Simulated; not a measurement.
# Ag(111) + 2 layers Au(111) / 5.0 Å vacuum / Ag(111): current against voltage, part 2 of 2

Aim: the current through Ag(111) + 2 layers Au(111) / 5.0 Å vacuum / Ag(111) against voltage, with the density solved under bias.

unnamed code; plane-wave DFT, PBE, PAW files; density and current solved under bias between two reservoirs (Landauer), atoms on ideal sites.

So far. Step 2 (Current against voltage): The biased cycles converged, and the potential of a lead differs from one period to the next by at most 51 meV, more than the few hundredths of an eV wanted.

## 4. The same junction, with changed settings: output.current_voltage.temperature = 400.0

The run is repeated with changed settings as a check of sensitivity.

This step: plane-wave DFT, PBE, PAW files; density and current solved under bias between two reservoirs (Landauer), atoms on ideal sites; changed: output.current_voltage.temperature = 400.0.

Input file input.yaml:

```yaml
crystal:
  lattice:
    - [2.8893797293, 0.0, 0.0]
    - [-1.4446898646, 2.5022762467, 0.0]
    - [0.0, 0.0, 70.8810961925]
  atoms:
    - { symbol: Ag, position: [0.0, 0.0, 0.0987569377] }
    - { symbol: Ag, position: [0.3333333333, 0.6666666667, 0.1320404053] }
    - { symbol: Ag, position: [0.6666666667, 0.3333333333, 0.1653238729] }
    - { symbol: Ag, position: [0.0, 0.0, 0.1986073405] }
    - { symbol: Ag, position: [0.3333333333, 0.6666666667, 0.2318908082] }
    - { symbol: Ag, position: [0.6666666667, 0.3333333333, 0.2651742758] }
    - { symbol: Ag, position: [0.0, 0.0, 0.2984577434] }
    - { symbol: Ag, position: [0.3333333333, 0.6666666667, 0.331741211] }
    - { symbol: Ag, position: [0.6666666667, 0.3333333333, 0.3650246786] }
    - { symbol: Ag, position: [0.0, 0.0, 0.3983081463] }
    - { symbol: Ag, position: [0.3333333333, 0.6666666667, 0.4315916139] }
    - { symbol: Au, position: [0.6666666667, 0.3333333333, 0.4647781372] }
    - { symbol: Au, position: [0.0, 0.0, 0.4978677163] }
    - { symbol: Ag, position: [0.6666666667, 0.3333333333, 0.5684083861] }
    - { symbol: Ag, position: [0.0, 0.0, 0.6016918537] }
    - { symbol: Ag, position: [0.3333333333, 0.6666666667, 0.6349753214] }
    - { symbol: Ag, position: [0.6666666667, 0.3333333333, 0.668258789] }
    - { symbol: Ag, position: [0.0, 0.0, 0.7015422566] }
    - { symbol: Ag, position: [0.3333333333, 0.6666666667, 0.7348257242] }
    - { symbol: Ag, position: [0.6666666667, 0.3333333333, 0.7681091918] }
    - { symbol: Ag, position: [0.0, 0.0, 0.8013926595] }
    - { symbol: Ag, position: [0.3333333333, 0.6666666667, 0.8346761271] }
    - { symbol: Ag, position: [0.6666666667, 0.3333333333, 0.8679595947] }
    - { symbol: Ag, position: [0.0, 0.0, 0.9012430623] }
kpoints:
  mp_grid: { grid: [8, 8, 1] }
hamiltonian:
  xc: pbe
scf:
  occupations: { method: fermi_dirac, width: 0.1 }
  max_iter: 80
output:
  current_voltage:
    leads: [[4, 5], [17, 18]]
    bias: [0.5, -0.5, 1.0, -1.0]
    kmesh: [16, 16]
    de: 0.036
    electrode_ends: [12, 13]
    temperature: 400.0
  write_potential: true
  write_density: true
  volumetric_format: npy
```

Started as:

```console
dft run input.yaml --threads 4 --pin off --max-ram 15360MiB --backend cpu --events-out ev --progress --plain --runs-dir out
```

Numbers of over 12 decimals in the logs are rounded to 6 here.

What it wrote:

```text
[...]
Crystal: 24 atoms, lattice volume = 512.472 Å³
Basis set: ecut = 420 eV, 9993 PW (Γ)
Bands: 274, of which v1, the nominal top of the filled ones, is band 228 counted from 1 (227 counted from 0)
Symmetry: 6 space group operations
[...]
k-points: 10 of 64 (time reversal used)
[...]
SCF iter   1: F=—  HF=-193289.158932 eV  |F-HF|=—  |Δ(HF+E_count)|=         —  Δρ=2.18e-3  dr2=4.28e0  ethr=1.77e-3  ⟨swp⟩=5.3  Hψ=8887  notcnv=0  defer=255
[...]
SCF iter   8: F=-193289.125513 eV  HF=-193289.125513 eV  |F-HF|=5.03e-8  |Δ(HF+E_count)|=   3.32e-8  Δρ=2.09e-6  dr2=5.62e-8  ethr=2.19e-11  ⟨swp⟩=13.0  Hψ=12459  notcnv=0
SCF 1 converged in 8 iterations: F = -193289.125513 eV  dr2 = 5.62e-8
[...]
bias +0 V, iteration  1: dr2 5.70e-2 eV, mean Fermi level 13.1673 eV
bias +0 V, iteration  2: dr2 2.28e-3 eV, mean Fermi level 13.1628 eV
bias +0 V, iteration  3: dr2 5.75e-4 eV, mean Fermi level 13.1665 eV
bias +0 V, iteration  4: dr2 2.36e-5 eV, mean Fermi level 13.1664 eV
bias +0 V, iteration  5: dr2 1.09e-6 eV, mean Fermi level 13.1668 eV
bias +0 V, iteration  6: dr2 1.26e-7 eV, mean Fermi level 13.1670 eV
bias +0 V, iteration  7: dr2 1.95e-8 eV, mean Fermi level 13.1671 eV
bias +0.5 V, iteration  1: dr2 1.08e2 eV, mean Fermi level 13.1669 eV
bias +0.5 V, iteration  2: dr2 1.23e1 eV, mean Fermi level 13.1461 eV
bias +0.5 V, iteration  3: dr2 5.71e-1 eV, mean Fermi level 13.1495 eV
bias +0.5 V, iteration  4: dr2 8.20e-3 eV, mean Fermi level 13.1496 eV
bias +0.5 V, iteration  5: dr2 3.51e-5 eV, mean Fermi level 13.1492 eV
bias +0.5 V, iteration  6: dr2 1.57e-5 eV, mean Fermi level 13.1492 eV
bias +0.5 V, iteration  7: dr2 2.63e-6 eV, mean Fermi level 13.1491 eV
bias +0.5 V, iteration  8: dr2 1.34e-7 eV, mean Fermi level 13.1491 eV
bias +0.5 V, iteration  9: dr2 1.49e-8 eV, mean Fermi level 13.1491 eV
bias -0.5 V, iteration  1: dr2 1.89e-2 eV, mean Fermi level 13.1823 eV
bias -0.5 V, iteration  2: dr2 1.88e-3 eV, mean Fermi level 13.1830 eV
bias -0.5 V, iteration  3: dr2 1.67e-4 eV, mean Fermi level 13.1832 eV
bias -0.5 V, iteration  4: dr2 4.55e-5 eV, mean Fermi level 13.1836 eV
bias -0.5 V, iteration  5: dr2 1.43e-6 eV, mean Fermi level 13.1834 eV
bias -0.5 V, iteration  6: dr2 1.32e-7 eV, mean Fermi level 13.1834 eV
bias -0.5 V, iteration  7: dr2 1.02e-8 eV, mean Fermi level 13.1834 eV
bias +1 V, iteration  1: dr2 3.29e-1 eV, mean Fermi level 13.1249 eV
bias +1 V, iteration  2: dr2 2.87e-2 eV, mean Fermi level 13.1252 eV
bias +1 V, iteration  3: dr2 5.56e-3 eV, mean Fermi level 13.1243 eV
bias +1 V, iteration  4: dr2 3.10e-4 eV, mean Fermi level 13.1248 eV
bias +1 V, iteration  5: dr2 1.31e-5 eV, mean Fermi level 13.1246 eV
bias +1 V, iteration  6: dr2 1.17e-6 eV, mean Fermi level 13.1245 eV
bias +1 V, iteration  7: dr2 2.66e-7 eV, mean Fermi level 13.1245 eV
bias +1 V, iteration  8: dr2 2.94e-8 eV, mean Fermi level 13.1245 eV
bias -1 V, iteration  1: dr2 6.77e-1 eV, mean Fermi level 13.1931 eV
bias -1 V, iteration  2: dr2 2.27e-2 eV, mean Fermi level 13.1929 eV
bias -1 V, iteration  3: dr2 1.36e-2 eV, mean Fermi level 13.1909 eV
bias -1 V, iteration  4: dr2 3.47e-4 eV, mean Fermi level 13.1921 eV
bias -1 V, iteration  5: dr2 4.56e-5 eV, mean Fermi level 13.1917 eV
bias -1 V, iteration  6: dr2 3.32e-6 eV, mean Fermi level 13.1916 eV
bias -1 V, iteration  7: dr2 6.53e-7 eV, mean Fermi level 13.1915 eV
bias -1 V, iteration  8: dr2 7.34e-8 eV, mean Fermi level 13.1915 eV
transmission: 108 of 1080 steps passed
transmission: 216 of 1080 steps passed
[...]
transmission: 1110 of 1110 steps passed
[...]
SCF converged after 8 iterations
Free energy (F): -193289.125513 eV
[...]
Internal energy: -193288.836161 eV  (E = F + TS)
E sigma→0 (E₀):  -193288.980837 eV
Entropy (-TS):   -0.289352 eV (-12.056 meV/atom)
Fermi energy:    13.160011 eV
[...]
--- Band table (eV; the first three rows and the last of 10) ---
  k-point 0: bands = [... 224 lower, 10.1643, 10.2162, 10.2162, 10.2346, 10.2346, 10.2653, 10.2653, 10.5069, ... 42 higher]
  k-point 1: bands = [... 224 lower, 10.2221, 10.2542, 10.2603, 10.3005, 10.5389, 10.6261, 10.9875, 10.9925, ... 42 higher]
  k-point 2: bands = [... 224 lower, 10.3687, 10.4307, 10.8870, 10.9523, 10.9970, 11.5174, 11.6266, 12.1541, ... 42 higher]
  k-point 9: bands = [... 224 lower, 15.5145, 15.6400, 15.6515, 15.7971, 15.8320, 15.9518, 16.0687, 16.1757, ... 42 higher]
--- Current–voltage curve ---
[...]
electrodes : end at 35.29 and 40.29 Å
  density    : 291 bands, filled at a thermal energy of 1.000e-1 eV; current at 400 K
[...]
-0.5    -1.3292e-6          -1.4371e-6           -1.3293e-6      2.4849e-12     -0.485          -7.55e-3           47.6   7
[...]
-1    -2.1469e-6          -2.2240e-6           -2.1468e-6      3.4744e-14     -0.969          -1.36e-2           50.2   8
  At 0 V the conductance is 2.8511e-6 S, 3.9434e13 S/m².
```

Run time: 8.9 min. Hardware: 4 threads of Arm Neoverse V2, shared host; peak memory 3.5 GiB.

Numbers from this step:

| Property | Result |
| --- | --- |
| conductance at 0 V | 3.94e13 S/m² |
| conductance at 0 V per cell | 0.03680 G₀ |
| I/V at the lowest positive bias, per cell | 0.03565 G₀ |

Cell area 7.230 Å². Table of current through one cell, I by bias:

```tsv
bias (V)	current through one cell, I (μA)
-1.000	-2.15
-0.500	-1.33
0.000	0
0.500	1.38
1.000	2.41
```

Curves for up to five of the biases; the window between the two Fermi levels is ±V/2. Transmission per spin, zone mean against energy, zero at the mean Fermi level; read off at these points:

```tsv
energy (eV)	0 V	0.5 V	-0.5 V	1 V	-1 V
-0.864	-	-	-	0.0261	0.0226
-0.792	-	-	-	0.0267	0.0234
-0.720	-	-	-	0.0274	0.0243
-0.648	-	-	-	0.0280	0.0252
-0.576	-	0.0303	0.0290	0.0282	0.0256
-0.504	-	0.0315	0.0304	0.0266	0.0230
-0.432	-	0.0326	0.0318	0.0276	0.0240
-0.396	-	0.0331	0.0324	0.0280	0.0245
-0.324	0.0357	0.0334	0.0330	0.0290	0.0255
-0.252	0.0377	0.0304	0.0287	0.0300	0.0266
-0.180	0.0397	0.0317	0.0301	0.0310	0.0278
-0.108	0.0411	0.0331	0.0317	0.0321	0.0289
-0.036	0.0344	0.0347	0.0334	0.0329	0.0297
0.000	0.0354	0.0355	0.0342	0.0331	0.0298
0.036	0.0363	0.0364	0.0352	0.0324	0.0288
0.108	0.0385	0.0383	0.0371	0.0315	0.0281
0.180	0.0408	0.0402	0.0389	0.0325	0.0292
0.252	0.0435	0.0409	0.0395	0.0330	0.0295
0.324	0.0465	0.0374	0.0356	0.0305	0.0272
0.396	-	0.0393	0.0374	0.0318	0.0285
0.432	-	0.0403	0.0382	0.0325	0.0292
0.504	-	0.0402	0.0381	0.0340	0.0306
0.576	-	0.0360	0.0343	0.0356	0.0322
0.648	-	-	-	0.0374	0.0338
0.720	-	-	-	0.0394	0.0355
0.792	-	-	-	0.0415	0.0371
0.864	-	-	-	0.0434	0.0381
```

Open channels of the leads at 0 V, zone mean against energy, zero at the Fermi level:

```tsv
energy (eV)	channels left	channels right
-0.360	0.832	0.832
-0.324	0.832	0.832
-0.288	0.832	0.832
-0.252	0.832	0.832
-0.216	0.832	0.832
-0.180	0.832	0.832
-0.144	0.832	0.832
-0.108	0.832	0.832
-0.072	0.832	0.832
-0.036	0.809	0.809
0.000	0.809	0.809
0.036	0.809	0.809
0.072	0.809	0.809
0.108	0.809	0.809
0.144	0.809	0.809
0.180	0.809	0.809
0.216	0.809	0.809
0.252	0.809	0.809
0.288	0.809	0.809
0.324	0.809	0.809
0.360	0.809	0.809
```

The Hartree potential energy less that at 0 V, planar mean by z:

```tsv
z (Å)	0.5 V (eV)	-0.5 V (eV)	1 V (eV)	-1 V (eV)
0.0	-0.0202	0.00661	-0.0419	0.0154
2.5	0.0958	-0.110	0.188	-0.218
5.0	0.206	-0.215	0.406	-0.436
7.5	0.232	-0.233	0.456	-0.476
10.0	0.232	-0.232	0.456	-0.473
12.5	0.230	-0.232	0.451	-0.471
15.0	0.228	-0.231	0.446	-0.472
17.5	0.227	-0.229	0.442	-0.468
20.0	0.225	-0.226	0.436	-0.461
22.5	0.223	-0.224	0.434	-0.453
25.0	0.223	-0.225	0.438	-0.452
27.5	0.223	-0.224	0.441	-0.447
30.0	0.223	-0.223	0.443	-0.440
32.5	0.229	-0.230	0.453	-0.457
35.0	0.221	-0.216	0.440	-0.411
37.5	0.0589	-0.0238	0.178	0.0430
40.0	-0.248	0.263	-0.468	0.520
42.5	-0.264	0.265	-0.524	0.523
45.0	-0.257	0.260	-0.509	0.515
47.5	-0.260	0.261	-0.517	0.515
50.0	-0.261	0.259	-0.525	0.511
52.5	-0.260	0.260	-0.525	0.511
55.0	-0.264	0.262	-0.533	0.515
57.5	-0.265	0.263	-0.536	0.518
60.0	-0.266	0.264	-0.537	0.521
62.5	-0.267	0.265	-0.540	0.523
65.0	-0.263	0.261	-0.532	0.517
67.5	-0.176	0.165	-0.352	0.330
70.0	-0.0610	0.0478	-0.123	0.0976
```

With the changed settings the conductance at 0 V moves by 1.4 % from the earlier run's 3.9e13 S/m².

## 5. Summary of results

| Item | Value |
| --- | --- |
| conductance at 0 V | 3.9e13 S/m² |
| current density at -1 V | -2.97e13 A/m² |
| current density at -0.5 V | -1.84e13 A/m² |
| current density at 0.5 V | 1.91e13 A/m² |
| current density at 1 V | 3.33e13 A/m² |
| voltage drop at 1 V | 0.952 V |

In words: The junction passes 3.3e13 A/m² at 1 V and has a conductance of 3.9e13 S/m² at 0 V. With 0.036 G0 per surface cell the junction is in the tunnelling regime. 95.2 % of the bias falls between the cuts in the two leads at 1 V, the rest at the reservoirs. From 0.5 to 1 V in size, I/V changes by a factor of 0.87 on the positive branch (near linear) and 0.81 on the negative one (sublinear). At ±1 V the current is 1.1 times larger when the lower lead has the higher Fermi level, and the half mesh gives the same sense (1.1). The leads' potential fails to repeat by up to 51 meV, more than the few hundredths of an eV wanted. On every other k-point the current differs by up to 9.0 % (at 0.5 V), a sign, though no proof, that the mesh serves. Spin-orbit coupling is left out, which matters for Au.

[Logs are printed without paths, hosts, clocks, repeated set-up lines and the standing remarks that a program may print on its own settings, such as how far it seeks lower states.]

[Hosts, paths, dates, database ids (printed as entryN), source tags and the programs' standing remarks are cut or masked in the printed files.]
